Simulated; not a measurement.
# How well the gap of In2S3 (alpha (ferroelectric) quintuple layer) can be computed, part 3 of 3

The study climbs from cheap functionals to G0W0 on In2S3 (alpha (ferroelectric) quintuple layer) and then asks what each convergence step is worth.

Density functionals, hybrids, G0W0, plane waves, PAW. Known limits of the many-body steps: not at the basis limit; coarse mesh for a sheet; no spin-orbit coupling.

So far. Step 9 (G0W0, 6×6×1 mesh, 572 empty bands, screening to 65 eV): Against the run with 6×6×1 mesh, 266 empty bands, screening to 39 eV, the gap moves by +0.03 eV. Step 10 (G0W0, 6×6×1 mesh, 1051 empty bands, screening to 97.5 …): Against the run with 6×6×1 mesh, 572 empty bands, screening to 65 eV, the gap moves by +0.03 eV.

In doubt: masses and optical values from hybrid runs of this build are listed as unsure (step 12), which bears on the screening that GW takes from such a start.

## Step 11: G0W0@PBE, 3×3×1 mesh, 266 empty bands, screening to 39 eV

Level of this step: G0W0 on PBE, plane waves, PAW.

A second mesh at equal bands and cutoff isolates the sampling error. Bands and cutoff differ from the step before, so it is read against an earlier run that matches them.

The input, input.yaml:

```yaml
crystal:
  lattice:
    - [3.9280832381, 0.0, 0.0]
    - [-1.9640416191, 3.4018198724, 0.0]
    - [0.0, 0.0, 36.0]
  atoms:
    - { symbol: S, position: [0.0, 0.0, 0.5887208904] }
    - { symbol: In, position: [0.3333333333, 0.6666666667, 0.5569093653] }
    - { symbol: S, position: [0.3333333333, 0.6666666667, 0.489955579] }
    - { symbol: In, position: [0.6666666667, 0.3333333333, 0.4447571059] }
    - { symbol: S, position: [0.0, 0.0, 0.4112791096] }
  periodic: [true, true, false]
kpoints:
  mp_grid: { grid: [3, 3, 1] }
hamiltonian:
  xc: pbe
scf:
  occupations: { method: fixed }
gw:
  n_empty_bands: 266
  ecut_chi: 39.0
  qp_bands: [v2, c2]
  qp_kpoints: band_edges
  screening: { model: contour_deformation }
```

Command:

```bash
$ dft run input.yaml --threads 8 --pin off --max-ram 17510MiB --backend cpu --events-out ev --progress --plain --runs-dir out
```

Numbers of over 12 decimals in the logs are rounded to 6 here.

What it wrote:

```text
[...]
Crystal: 5 atoms, lattice volume = 481.055 Å³
Basis set: ecut = 420 eV, 9529 PW (Γ)
Bands: 27, of which v1, the nominal top of the filled ones, is band 22 counted from 1 (21 counted from 0)
Symmetry: 6 space group operations
[...]
k-points: 3 of 9 (time reversal used)
[...]
1    23     -3.9995    -9.6333    -3.3564   -13.7865  0.7503    -3.1753    -3.2027  root
     1    24     -3.4365    -9.4996    -3.4247   -13.7127  0.7485    -2.6207    -2.6482  root
     2    21     -7.6108   -17.6017     2.5385   -14.8751  0.7352    -7.8032    -7.7989  root
     2    22     -6.4317   -17.6196     2.7110   -14.6942  0.7012    -6.6480    -6.6460  root
     2    23     -3.3562    -8.9053    -3.2874   -12.8715  0.7529    -2.6592    -2.6774  root
     2    24     -3.2045   -10.6505    -3.4997   -15.0974  0.7433    -2.2105    -2.2573  root
[key lines of the parts left out:]
SCF converged after 8 iterations
Free energy (F): -13904.296083 eV
Fermi energy:    -6.338763 eV
```

Run time: 15 s. Hardware: 8 threads of Intel Xeon 6975P-C (Granite Rapids), shared host; peak memory 2.9 GiB.

This step gave:

```
bands summed                                 : 288
plane waves in the screening matrix          : 217
G0W0 gap on the mesh                         : 2.025 eV
k of the valence top                         : 0, 0.3333, 0
k of the conduction bottom                   : 0, 0, 0
starting gap on the mesh                     : 1.227 eV
least direct G0W0 gap on the computed points : 2.039 eV
```

Against the run with 6×6×1 mesh, 266 empty bands, screening to 39 eV, the gap moves by −0.27 eV, while the start moved by +0.06 eV. A band edge is found at another k point on this mesh.

## Step 12: G0W0@HSE06, 6×6×1 mesh, 266 empty bands, screening to 39 eV

The same correction from a different start measures what one shot leaves open.

This step: G0W0 on HSE06, plane waves, PAW.

Changes to input.yaml since step 11:

```diff
@@ -13,5 +13,5 @@
 kpoints:
-  mp_grid: { grid: [3, 3, 1] }
+  mp_grid: { grid: [6, 6, 1] }
 hamiltonian:
-  xc: pbe
+  xc: hse06
 scf:
```

What it wrote:

```text
[...]
Crystal: 5 atoms, lattice volume = 481.055 Å³
Basis set: ecut = 420 eV, 9529 PW (Γ)
Bands: 27, of which v1, the nominal top of the filled ones, is band 22 counted from 1 (21 counted from 0)
Symmetry: 6 space group operations
[...]
k-points: 7 of 36 (time reversal used)
[...]
SCF iter   1: F=—  HF=-13904.567995 eV  |F-HF|=—  |Δ(HF+E_count)|=         —  Δρ=8.67e-4  dr2=8.86e-3  ethr=1.77e-3  ⟨swp⟩=10.7  Hψ=996  notcnv=0
[...]
1    23     -4.1042   -10.0210    -2.8276   -13.7521  0.8061    -3.1889    -3.2008  root
     1    24     -2.6802    -9.8202    -3.0759   -13.8141  0.8034    -1.7479    -1.7623  root
[...]
6    21     -8.3613   -17.7458     2.1848   -15.5066  0.7662    -8.4158    -8.4157  root
     6    22     -7.1614   -17.7555     2.3452   -15.3685  0.7636    -7.2032    -7.2032  root
     6    23     -3.1544    -8.1194    -2.9865   -11.8821  0.8101    -2.3692    -2.3782  root
     6    24     -2.9032   -10.0831    -3.1692   -14.3001  0.7987    -1.8353    -1.8555  root
[key lines of the parts left out:]
Free energy (F): -13914.220342 eV
Fermi energy:    -6.965904 eV
```

Wall time 4.8 min (8 threads); peak memory 7.6 GiB.

This step gave:

| Quantity | Value |
| --- | --- |
| bands summed | 288 |
| plane waves in the screening matrix | 217 |
| G0W0 gap on the mesh | 2.734 eV |
| k of the valence top | 0, 0.1667, 0 |
| k of the conduction bottom | 0, 0, 0 |
| starting gap on the mesh | 1.970 eV |
| least direct G0W0 gap on the computed points | 2.779 eV |

Against the run with 6×6×1 mesh, 266 empty bands, screening to 39 eV on PBE, the gap moves by +0.44 eV, while the start moved by +0.81 eV.

## Step 13: The ladder

Times are wall times on 8 threads of Intel Xeon 6975P-C (Granite Rapids), shared host, good to a factor of about two. G0W0 rows are gaps on the mesh, lowered by the amount that the mesh misses the start's edges, a rough step that assumes the same correction there.

| level | gap (eV) | least direct gap (eV) | time |
| --- | --- | --- | --- |
| PBE | 1.16 | 1.24 | 2.8 s |
| PBE+SOC | 1.16 | 1.21 | 22 s |
| HSE06 | 2.02 | 2.08 | 31 s |
| PBE0 | 2.71 | 2.78 | 42 s |
| G0W0@PBE (94 empty bands) | 2.38 | - | 17 s |
| G0W0@PBE (266 empty bands) | 2.29 | - | 74 s |
| G0W0@PBE (572 empty bands) | 2.32 | - | 2.8 min |
| G0W0@PBE (1051 empty bands) | 2.35 | - | 14 min |
| G0W0@PBE (266 empty bands, 3×3×1) | 1.96 | - | 15 s |
| G0W0@HSE06 (266 empty bands) | 2.73 | - | 4.8 min |

## Step 14: Adding up the best estimate

| term | eV | running total (eV) |
| --- | --- | --- |
| G0W0 on the mesh, top rung | 2.353 | 2.353 |
| to the limit, by a line in one over the bands through the two top rungs | +0.042 | 2.395 |
| spin-orbit change, from PBE | −0.001 | 2.394 |

Changes that are not added in, each against a run with equal bands and cutoff:

| change | eV |
| --- | --- |
| start HSE06 | +0.44 |

## Step 15: Outcome

```yaml
pbe_gap: 1.16 eV, indirect
hse06: 2.02 eV
pbe0: 2.71 eV
g0w0_top_rung_on_the_mesh: 2.35 eV
best_estimate_g0w0_pbe_with_spin_orbit_change: 2.39 eV
gw_settings_of_the_top_rung: 6×6×1 mesh, 1051 empty bands, screening to 97.5 eV
known_limits: one-shot GW, static lattice; coarse mesh for a sheet
```

In words: The best estimate for G0W0@PBE is 2.39 eV, indirect by PBE+SOC, against 1.16 eV at the start (both with spin-orbit coupling). The pair of rungs below gives a limit −0.05 eV away. Of the changes left open the largest, +0.44 eV, comes from starting at HSE06. Among the functionals PBE0 comes nearest: +0.31 eV from the estimate. All runs took 25 min, 93 % of it in G0W0. The mesh in the plane is coarse for a sheet; gap and any exciton binding can still move on denser ones.

[Paths, hosts, dates, memory and timing lines, banners, echoed tables and standing remarks are left out of the program output.]

[Logs are printed without paths, hosts, clocks, repeated set-up lines and the standing remarks that a program may print on its own settings, such as how far it seeks lower states.]

[Runs of the session that timed out or met a known fault of the program may be left out.]

[Cells called generated may have been cut or substituted from an entry of the Crystallography Open Database or the Materials Project.]

[Hosts, paths, dates, database ids (printed as entryN), source tags and the programs' standing remarks are cut or masked in the printed files.]
